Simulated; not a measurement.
## Stack of Ti2CO2 MXene under W2CF2 MXene, upper layer turned by 180° in a perpendicular field

Aim: how the stack of Ti2CO2 MXene under W2CF2 MXene, upper layer turned by 180° screens a field along its normal, and what the field does to its bands. A positive field points along +c.

Calculated with an electronic-structure code; plane-wave DFT, PBEsol-D3(BJ), built-in PAW, in the first sound run; inputs show where later runs differ.

### Step 1. Starting point

The cell holds 10 atoms: 2 O, 2 Ti, 2 C, 2 F and 2 W. Its edges and angles: a = 3.113 Å, b = 3.113 Å, c = 54.561 Å, α = 90.0°, β = 90.0°, γ = 120.0°. Regions: layer 1: Ti2CO2 MXene, 5 atoms (2 O, 2 Ti and 1 C); layer 2: W2CF2 MXene, 5 atoms (2 F, 2 W and 1 C). Vacuum lies along c.

As a file:

```cif
data_structure
_symmetry_space_group_name_H-M 'P 1'
_symmetry_Int_Tables_number 1
_cell_length_a 3.1128
_cell_length_b 3.1128
_cell_length_c 54.5607
_cell_angle_alpha 90.000
_cell_angle_beta 90.000
_cell_angle_gamma 120.000
_cell_volume 457.85
loop_
_atom_site_label
_atom_site_type_symbol
_atom_site_fract_x
_atom_site_fract_y
_atom_site_fract_z
_atom_site_occupancy
O1 O 0.33333 0.66667 0.39222 1
Ti2 Ti 0.66667 0.33333 0.41235 1
C3 C 0.00000 0.00000 0.43477 1
Ti4 Ti 0.33333 0.66667 0.45719 1
O5 O 0.66667 0.33333 0.47732 1
F6 F 0.00000 0.00000 0.52864 1
W7 W 0.66667 0.33333 0.54561 1
C8 C 0.33333 0.66667 0.56821 1
W9 W 0.00000 0.00000 0.59081 1
F10 F 0.66667 0.33333 0.60778 1
```

### Step 2. Relaxing the slab

The starting cell is a guess, so the in-plane lattice and the atoms are relaxed first, with the slab cut off from its images along the normal.

File input.yaml:

```yaml
crystal:
  lattice:
    - [3.112824, 0.0, 0.0]
    - [-1.556412, 2.6957846615, 0.0]
    - [0.0, 0.0, 54.5606551499]
  atoms:
    - { symbol: O, position: [0.3333333333, 0.6666666667, 0.3922240292] }
    - { symbol: Ti, position: [0.6666666667, 0.3333333333, 0.4123531498], spin: 1.0 }
    - { symbol: C, position: [0.0, 0.0, 0.434773557] }
    - { symbol: Ti, position: [0.3333333333, 0.6666666667, 0.4571939642], spin: 1.0 }
    - { symbol: O, position: [0.6666666667, 0.3333333333, 0.4773230848] }
    - { symbol: F, position: [0.0, 0.0, 0.5286421167] }
    - { symbol: W, position: [0.6666666667, 0.3333333333, 0.5456066258] }
    - { symbol: C, position: [0.3333333333, 0.6666666667, 0.5682090437] }
    - { symbol: W, position: [0.0, 0.0, 0.5908114616] }
    - { symbol: F, position: [0.6666666667, 0.3333333333, 0.6077759708] }
  periodic: [true, true, false]
magnetization:
  spin_polarized: true
kpoints:
  mp_grid: { grid: [12, 12, 1] }
hamiltonian:
  xc: pbesol
  dispersion: d3bj
scf:
  occupations: { method: fermi_dirac, width: 0.05 }
  convergence: { dr2_threshold: 1.0e-09 }
relax:
  f_tol: 0.004
  max_steps: 90
  cell: {}
output:
  write_potential: true
  write_density: true
  volumetric_format: npy
```

The run is started by

```sh
$ dft run input.yaml --threads 8 --pin off --max-ram 12288MiB --backend cpu --events-out ev --progress --plain --runs-dir out
```

Numbers of over 12 decimals in the logs are rounded to 6 here.

The log of the run:

```text
Warning: relax.cell: scf.convergence.dr2_threshold = 1e-9 eV is looser than the 2.11181595535e-10 eV advised for a relaxation that steers and ends on the stress (1e-10 eV for each atom of the cell: 10, times the square of relax.cell.stress_2d_tol = 0.05 N/m over 21.8 Å (the atoms' height at the walk's start and 5 Å past either face), 2.298e-2 GPa, over a crystal's default 0.05). What an SCF threshold leaves in a stress goes as its square root, and in the free energy as the threshold itself, and one threshold admits the most on a small cell: [figures from the program's tests cut] Set scf.convergence.dr2_threshold to 2.11181595535e-10 eV or tighter. [rest of the remark cut]
Engine: dft, x86_64-unknown-linux-gnu
Pseudopotentials: kind: paw
Pseudopotential: O, paw, valence charge 6, recommended cutoff 420 eV (normal), O.paw
Pseudopotential: Ti, paw, valence charge 12, recommended cutoff 420 eV (normal), Ti.paw
Pseudopotential: C, paw, valence charge 4, recommended cutoff 420 eV (normal), C.paw
Pseudopotential: F, paw, valence charge 7, recommended cutoff 420 eV (normal), F.paw
Pseudopotential: W, paw, valence charge 14, recommended cutoff 420 eV (normal), W.paw
Functional definition: PBEsol
  exchange = pbesol_x
  correlation = pbesol_c
Crystal: 10 atoms, lattice volume = 457.846 Å³
Basis set: ecut = 420 eV, 8895 PW (Γ), exchange–correlation on 48×48×750 points (8 copies of the dense FFT grid, shifted against one another)
Bands: 54, of which v1, the nominal top of the filled ones, is band 43 counted from 1 (42 counted from 0)
Symmetry: 6 space group operations
Space group: P3m1 (ITA 156), of the structure as read, at distance tolerance 7.7e-5 Å
Magnetic group: BNS 156.49 (UNI 1279), of the structure as read, at distance tolerance 7.7e-5 Å
k-points: 19 of 144 (time reversal used)
Non-local potential: O, projectors of the file, l = 0: 2, l = 1: 2, l = 2: 1
Non-local potential: Ti, projectors of the file, l = 0: 3, l = 1: 2, l = 2: 3, l = 3: 1
Non-local potential: C, projectors of the file, l = 0: 2, l = 1: 2, l = 2: 1
Non-local potential: F, projectors of the file, l = 0: 2, l = 1: 2, l = 2: 1
Non-local potential: W, projectors of the file, l = 0: 3, l = 1: 2, l = 2: 2, l = 3: 1
PAW form: soft (Blöchl's): semilocal exchange-correlation on the pseudo side does not see the compensation charge
PAW frozen core: O, regenerated for the run's functional, and the local potential with it (the file was generated under x = pbe(κ = 0.804, μ = 0.219515), c = pbe(β = 0.066725))
PAW frozen core: Ti, regenerated for the run's functional, and the local potential with it (the file was generated under x = pbe(κ = 0.804, μ = 0.219515), c = pbe(β = 0.066725))
PAW frozen core: C, regenerated for the run's functional, and the local potential with it (the file was generated under x = pbe(κ = 0.804, μ = 0.219515), c = pbe(β = 0.066725))
PAW frozen core: F, regenerated for the run's functional, and the local potential with it (the file was generated under x = pbe(κ = 0.804, μ = 0.219515), c = pbe(β = 0.066725))
PAW frozen core: W, regenerated for the run's functional, and the local potential with it (the file was generated under x = pbe(κ = 0.804, μ = 0.219515), c = pbe(β = 0.066725))
PAW one-centre angular grid: O, 110 points (default); XC on 64 Gauss nodes
PAW one-centre angular grid: Ti, 590 points (default); XC on 64 Gauss nodes
PAW one-centre angular grid: C, 110 points (default); XC on 64 Gauss nodes
PAW one-centre angular grid: F, 110 points (default); XC on 64 Gauss nodes
PAW one-centre angular grid: W, 590 points (default); XC on 64 Gauss nodes
Starting moments: Σ|m| = 2 μB on 2 of 10 sites
Initial wavefunctions: pseudopotential atomic-orbital guess
Functional: x = pbesol(κ = 0.804, μ = 0.123457), c = pbesol(β = 0.046)
SCF iter   1: F=—  HF=-28693.209508 eV  |F-HF|=—  |Δ(HF+E_count)|=         —  Δρ=4.30e-2 (↑4.30e-2 ↓4.08e-2)  dr2=3.99e2  dr2_m=3.21e-1  M=0.883 μB ∫|m|=0.979 μB  β_m=0.30  ethr=3.10e-3  ⟨swp⟩=12.2  Hψ=13518  notcnv=0
Mixer restart at iter 1: flushing history
preconditioner: auto → LDOS  [metal: Δε(μ)=0.020 eV  Ē_g=10.357 eV  σ=0.050 eV  W_gap=0.10  n_scr=34 (ndim 8)  ℏωp=12.3 eV  f_vac=0.728  D(μ)=3.44/eV (n_scr^D=20)]
spin=Collinear: LDOS preconditioning applied to the charge; magnetization (m = ρ↑ − ρ↓) channel mixes plain (no charge-response kernel on spin).
SCF iter   2: F=—  HF=-28681.433823 eV  |F-HF|=—  |Δ(HF+E_count)|=    1.18e1  Δρ=2.16e-2 (↑2.16e-2 ↓2.06e-2)  dr2=1.32e2  dr2_m=1.93e-1  M=0.750 μB ∫|m|=0.905 μB  β_m=0.45  ethr=3.10e-3  ⟨swp⟩=5.6  Hψ=6566  notcnv=0  defer=58
SCF iter   3: F=—  HF=-28678.512244 eV  |F-HF|=—  |Δ(HF+E_count)|=    2.92e0  Δρ=1.29e-2 (↑1.29e-2 ↓1.24e-2)  dr2=2.63e1  dr2_m=1.47e-1  M=0.084 μB ∫|m|=0.467 μB  β_m=0.64  ethr=3.10e-3  ⟨swp⟩=7.5  Hψ=6671  notcnv=1  defer=84
SCF iter   4: F=—  HF=-28678.218752 eV  |F-HF|=—  |Δ(HF+E_count)|=   2.93e-1  Δρ=5.31e-3 (↑5.31e-3 ↓3.65e-3)  dr2=6.77e-1  dr2_m=4.09e-2  M=0.062 μB ∫|m|=0.355 μB  β_m=0.65  ethr=3.10e-3  ⟨swp⟩=5.6  Hψ=4460  notcnv=0  defer=80
SCF iter   5: F=—  HF=-28678.249748 eV  |F-HF|=—  |Δ(HF+E_count)|=   3.10e-2  Δρ=2.53e-3 (↑1.84e-3 ↓2.53e-3)  dr2=2.39e-1  dr2_m=1.03e-2  M=0.054 μB ∫|m|=0.249 μB  β_m=0.68  ethr=7.88e-4  ⟨swp⟩=5.1  Hψ=4262  notcnv=0  defer=58
SCF iter   6: F=—  HF=-28678.269786 eV  |F-HF|=—  |Δ(HF+E_count)|=         —  Δρ=1.64e-3 (↑1.64e-3 ↓1.04e-3)  dr2=7.10e-2  dr2_m=5.16e-3  M=0.007 μB ∫|m|=0.101 μB  β_m=0.68  ethr=2.78e-4  ⟨swp⟩=4.1  Hψ=3825  notcnv=0  defer=56
SCF iter   7: F=—  HF=-28678.269693 eV  |F-HF|=—  |Δ(HF+E_count)|=   9.24e-5  Δρ=6.15e-4 (↑5.60e-4 ↓6.15e-4)  dr2=3.27e-2  dr2_m=6.22e-4  M=0.001 μB ∫|m|=0.053 μB  β_m=0.69  ethr=8.25e-5  ⟨swp⟩=3.4  Hψ=3740  notcnv=0  defer=49
SCF iter   8: F=—  HF=-28678.270622 eV  |F-HF|=—  |Δ(HF+E_count)|=   9.28e-4  Δρ=6.13e-4 (↑6.13e-4 ↓3.83e-4)  dr2=3.20e-2  dr2_m=2.36e-4  M=0.000 μB ∫|m|=0.031 μB  β_m=0.57  ethr=3.80e-5  ⟨swp⟩=3.0  Hψ=3795  notcnv=0  defer=48
SCF iter   9: F=—  HF=-28678.269981 eV  |F-HF|=—  |Δ(HF+E_count)|=   6.41e-4  Δρ=1.90e-4 (↑1.90e-4 ↓1.01e-4)  dr2=9.76e-4  dr2_m=2.55e-5  M=-0.001 μB ∫|m|=0.014 μB  β_m=0.65  ethr=3.72e-5  ⟨swp⟩=2.1  Hψ=2811  notcnv=0  defer=47
SCF iter  10: F=—  HF=-28678.270102 eV  |F-HF|=—  |Δ(HF+E_count)|=   1.22e-4  Δρ=8.80e-5 (↑6.34e-5 ↓8.80e-5)  dr2=5.13e-4  dr2_m=9.61e-6  M=-0.001 μB ∫|m|=0.007 μB  β_m=0.69  ethr=1.13e-6  ⟨swp⟩=3.3  Hψ=4167  notcnv=0  defer=47
[...]
iter 1 solved again at ethr=1.60e-7 eV; its pass at ethr=3.10e-3 eV (dr2=1.37e-4 eV) is discarded
SCF iter   1: F=—  HF=-28682.378782 eV  |F-HF|=—  |Δ(HF+E_count)|=         —  Δρ=4.69e-6 (↑4.69e-6 ↓4.69e-6)  dr2=6.67e-8  dr2_m=2.92e-12  M=0.000 μB ∫|m|=0.000 μB  β_m=0.65  ethr=1.60e-7  ⟨swp⟩=7.7  Hψ=24732  notcnv=0
eigensolver tolerance schedule: the retry pair's looser diagonalisation over-reported the residual by 2058.89 of it (diagonalisation noise at 0.12 of the residual, at the tolerance the schedule requests for it); recorded, not acted on — ethr = c·dr2/N_el stays at c = 1.0e-1
preconditioner: auto → LDOS  [metal: Δε(μ)=0.004 eV  Ē_g=9.786 eV  σ=0.050 eV  W_gap=0.02  n_scr=32 (ndim 8)  ℏωp=13.0 eV  f_vac=0.738  D(μ)=3.57/eV (n_scr^D=20)]
spin=Collinear: LDOS preconditioning applied to the charge; magnetization (m = ρ↑ − ρ↓) channel mixes plain (no charge-response kernel on spin).
SCF iter   2: F=—  HF=-28682.378726 eV  |F-HF|=—  |Δ(HF+E_count)|=   5.61e-5  Δρ=1.65e-6 (↑1.65e-6 ↓1.65e-6)  dr2=2.82e-8  dr2_m=5.32e-13  M=0.000 μB ∫|m|=0.000 μB  β_m=0.47  ethr=7.76e-11  ⟨swp⟩=7.0  Hψ=8928  notcnv=0
SCF iter   3: F=—  HF=-28682.378726 eV  |F-HF|=—  |Δ(HF+E_count)|=   4.43e-8  Δρ=9.19e-7 (↑9.18e-7 ↓9.19e-7)  dr2=3.54e-9  dr2_m=2.47e-13  M=0.000 μB ∫|m|=0.000 μB  β_m=0.60  ethr=3.28e-11  ⟨swp⟩=3.3  Hψ=3964  notcnv=0
SCF iter   4: F=—  HF=-28682.378726 eV  |F-HF|=—  |Δ(HF+E_count)|=   3.48e-9  Δρ=3.35e-7 (↑3.35e-7 ↓3.35e-7)  dr2=3.98e-9  dr2_m=3.97e-14  M=0.000 μB ∫|m|=0.000 μB  β_m=0.55  ethr=4.11e-12  ⟨swp⟩=3.2  Hψ=4319  notcnv=0
SCF iter   5: F=—  HF=-28682.378726 eV  |F-HF|=—  |Δ(HF+E_count)|=  3.27e-10  Δρ=1.59e-7 (↑1.59e-7 ↓1.59e-7)  dr2=8.12e-10  dr2_m=1.12e-14  M=0.000 μB ∫|m|=0.000 μB  β_m=0.50  ethr=4.11e-12  ⟨swp⟩=2.8  Hψ=3201  notcnv=0
SCF iter   6: F=-28682.378726 eV  HF=-28682.378726 eV  |F-HF|=1.52e-9  |Δ(HF+E_count)|=  6.26e-10  Δρ=9.03e-8 (↑9.03e-8 ↓9.01e-8)  dr2=2.36e-10  dr2_m=6.47e-15  M=0.000 μB ∫|m|=0.000 μB  ethr=1.00e-12  ⟨swp⟩=14.1  Hψ=18171  notcnv=0
the starting moments were not kept: the SCF closed with an absolute magnetisation of 2.8e-7 μB, where they sum to 2 μB in size (2 sites). That is at most 0.1 of that sum. Measured as dr2_m measures the in/out step, that magnetisation stands 9.6e-15 eV from none, at or under the dr2_threshold of 1.0e-9 eV: it is no larger than a step whose dr2_m would equal this threshold.
SCF 15 converged in 6 iterations: F = -28682.378726 eV  dr2 = 2.36e-10
relax step  15: F+E_penalty+E_count = -28682.37872585 eV  Δ(F+E_penalty+E_count) = +7.220e-4 eV  max|allowed force component| = 2.558e-3 eV/Å  Δτ_max = 0.0000 Å  P = -0.008 N/m  Ω = 438.401 Å³  fix = [c, alpha, beta]  reactions: c -0.000 N/m  stress off target by 8.05e-3 N/m on what of the cell is left free  SCF on the basis re-selected at this cell (its energy is not comparable with the rows above)  (6 SCF iters)
basis re-selected at this cell: Δ(F+E_penalty+E_count) = +7.220e-4 eV, ΔP = -0.012 N/m vs the last step (what re-selecting the basis moved, of the pressure what is left beyond the Pulay correction that the steps carried, after the strain that the cell walked since its last selection, with what the two solves' SCF thresholds leave and, on support functions, any second-order correction that the steps lacked; it is no m [...]
WARN: The output density's exchange-correlation potential varies sharply where the density is thin. Do not read a vacuum level from v_tot or v_xc, or from such a field of the output density. On a cell that repeats whose density bears no net charge and no dipole along the vacuum's axis use v_es (v_loc + v_h of the components); under efield.dipole_correction with no amplitude use v_es + v_field, which holds any externa [...]
SCF converged after 6 iterations
Magnetization: 0.0000 μB (43.0000 up, 43.0000 down)
Absolute magnetization: 0.0000 μB (∫|ρ↑−ρ↓|, with the PAW one-centre terms)
Spin contamination: 0.0000 ħ² per cell (⟨S²⟩ above its minimum at these occupations)
Per-site moments (μB) at R_I (Å): [(-3.1239219146732343e-9, 0.811007), (3.2021466570469087e-9, 0.811007), (-3.757396697978034e-9, 0.897176), (8.034694119768409e-10, 0.811383), (1.1682286692621368e-9, 0.811383), (1.6219208541170413e-8, 0.953581), (6.252447577839628e-8, 0.844726), (-7.930091437420157e-9, 0.844304), (6.08003156782174e-8, 0.844304), (1.3181441397976676e-8, 0.961458)]
Free energy (F): -28682.378726 eV
Harris-Foulkes:  -28682.378726 eV  (|F-HF|=1.52e-9)
Internal energy: -28682.349317 eV  (E = F + TS)
E sigma→0 (E₀):  -28682.364022 eV
Entropy (-TS):   -0.029408 eV (-2.941 meV/atom)
Fermi energy:    -5.329483 eV
--- Per-component energies (eV) ---
  E_band       = -2318.209018
  E_kinetic    = 2396.786857
  E_local      = -771653.897553  (includes V_loc(G=0)·N_el)
  E_nonlocal   = 317.444741
  E_hartree    = 384331.021203
  E_xc         = -1126.700332
  E_vxc        = -1234.637613  (∫ρ·V_xc dr)
  E_paw        = -19795.981058  (= ΣΔE_a)
  E_vpaw       = -805.958194  (= ΣTr[D̂ρ^β])
  E_aug_tail   = 0.009120  (compensation charges beyond the density's cutoff)
  E_ewald      = 376850.282265
  E_disp       = -2.234574  (pairwise vdW)
  E_core_change = 0.920015  (= ΣΔE_core)
  E_smearing   = -0.029408  (= −TS)
  E_closure    = -0.000000  (closes the sum)
  Σ components = -28682.378726   (vs F -28682.378726, Δ=0.00e0)
--- Forces (eV/Å), atoms counted from 1 ---
  atom   1  O     -0.00000000    -0.00000000     0.00102290
  atom   2  Ti    -0.00000000    -0.00000000    -0.00036584
  atom   3  C      0.00000000    -0.00000000    -0.00024915
  atom   4  Ti     0.00000000     0.00000000    -0.00076752
  atom   5  O      0.00000000     0.00000000     0.00181213
  atom   6  F     -0.00000000    -0.00000000    -0.00043776
  atom   7  W     -0.00000000    -0.00000000     0.00160583
  atom   8  C     -0.00000000    -0.00000000     0.00026544
  atom   9  W      0.00000000     0.00000000    -0.00255839
  atom  10  F      0.00000000     0.00000000    -0.00032657
  max |Σ_I F_I| component: 1.07e-6 eV/Å
--- 2D stress c σ (N/m, compression-positive) ---
       -0.008045       0.000000      -0.000000
        0.000000      -0.008045      -0.000000
       -0.000000      -0.000000      -0.000000
  P = ½ c Tr σ = -0.0080 N/m
--- Band table (eV; the first three rows and the last of 38) ---
  k-point 0 ↑: bands = [... 39 lower, -7.2185, -6.6348, -5.6434, -5.6434, -5.3309, -5.3309, -5.0210, -5.0210, ... 7 higher]
  k-point 1 ↑: bands = [... 39 lower, -7.1781, -6.5373, -6.3792, -6.1292, -5.5460, -5.3268, -4.7940, -4.5501, ... 7 higher]
  k-point 2 ↑: bands = [... 39 lower, -7.5362, -7.0408, -6.7089, -6.5022, -5.8139, -5.2120, -4.9149, -4.5636, ... 7 higher]
  k-point 18 ↓: bands = [... 39 lower, -8.3280, -7.6244, -7.1634, -7.1259, -4.4894, -4.3709, -4.2855, -4.2357, ... 7 higher]
  the weakly bound empty levels are not read free of the cell's end (no_gap_told)
--- Relaxed structure (13 steps of the walk, 13 accepted, 2 SCFs on fresh bases) ---
  F+E_penalty+E_count = -28682.37872585 eV   max|allowed force component| = 2.558e-3 eV/Å   (the final SCF, on the basis selected at the relaxed cell)
  cell:  # Å, volume = 438.4007 Å³
    - [3.046004, 0, 0]
    - [-1.523002, 2.637917, 0]
    - [0, 0, 54.5606551499]
  atoms:
    - { symbol: O, position: [0.333333, 0.666667, 0.397852] }
    - { symbol: Ti, position: [0.666667, 0.333333, 0.413963] }
    - { symbol: C, position: [-1.7763568395198042e-17, -2.2204460492583913e-17, 0.437528] }
    - { symbol: Ti, position: [0.333333, 0.666667, 0.460983] }
    - { symbol: O, position: [0.666667, 0.333333, 0.477132] }
    - { symbol: F, position: [-1.7763568395198045e-17, -2.2204460492583916e-17, 0.518668] }
    - { symbol: W, position: [0.666667, 0.333333, 0.546168] }
    - { symbol: C, position: [0.333333, 0.666667, 0.565398] }
    - { symbol: W, position: [-1.7763568395198042e-17, -2.2204460492583907e-17, 0.584592] }
    - { symbol: F, position: [0.666667, 0.333333, 0.612628] }
```

Run time: 4.8 min. Hardware: 8 threads of AMD EPYC 7B13 (Zen 3), shared host; peak memory 2 GiB.

Relaxation path:

| step | energy less that of the first step (eV) | largest force component (eV/Å) | volume (Å³) |
| --- | --- | --- | --- |
| 1 | 0.0000 | 7.5489 | 457.85 |
| 2 | -3.2387 | 4.2916 | 445.10 |
| 3 | -3.4948 | 5.3470 | 446.85 |
| 4 | -4.0030 | 0.7856 | 454.92 |
| 5 | -4.0797 | 0.2483 | 446.94 |
| 6 | -4.1030 | 0.1720 | 444.65 |
| 7 | -4.1139 | 0.1598 | 440.67 |
| 8 | -4.1153 | 0.0682 | 440.21 |
| 9 | -4.1163 | 0.0331 | 439.46 |
| 10 | -4.1166 | 0.0192 | 439.12 |
| 11 | -4.1166 | 0.0020 | 439.23 |
| 12* | -4.1039 | 0.0025 | 439.23 |
| 13 | -4.1051 | 0.0239 | 438.03 |
| 14 | -4.1048 | 0.0026 | 438.40 |
| 15* | -4.1041 | 0.0026 | 438.40 |

Relaxation steps marked * repeat the geometry before them on a plane-wave basis chosen anew for their cell, so energy and pressure can jump there.

The run keeps the 6 symmetry operations that it works with, so distortions that break them were not tested.

| cell as run | before | after | change |
| --- | --- | --- | --- |
| a (Å) | 3.113 | 3.046 | -2.1 % |
| b (Å) | 3.113 | 3.046 | -2.1 % |

The atoms that moved most (Å, along periodic axes as changes of fractional coordinates times the final cell, across vacuum about the mean position):

| atom | dx | dy | dz | length |
| --- | --- | --- | --- | --- |
| F6 | 0.000 | 0.000 | -0.544 | 0.544 |
| W9 | 0.000 | 0.000 | -0.339 | 0.339 |
| O1 | 0.000 | 0.000 | 0.307 | 0.307 |
| F10 | 0.000 | 0.000 | 0.265 | 0.265 |
| Ti4 | 0.000 | 0.000 | 0.207 | 0.207 |
| C8 | 0.000 | 0.000 | -0.153 | 0.153 |
| C3 | 0.000 | 0.000 | 0.150 | 0.150 |
| Ti2 | 0.000 | 0.000 | 0.088 | 0.088 |

This step gave:

| Quantity | Value |
| --- | --- |
| energy at zero smearing | -28682.3640 eV |

The lattice constant a goes from 3.113 to 3.046 Å.

(Part 1 of 4 ends here.)

[Logs are printed without paths, hosts, clocks, repeated set-up lines and the standing remarks that a program may print on its own settings, such as how far it seeks lower states.]

[Hosts, paths, dates, database ids (printed as entryN), source tags and the programs' standing remarks are cut or masked in the printed files.]

[Maps of the electrostatic potential energy from the program leave out the sawtooth potential of an applied field or a dipole correction, so their vacuum need not be flat; planar profiles and work functions include it.]
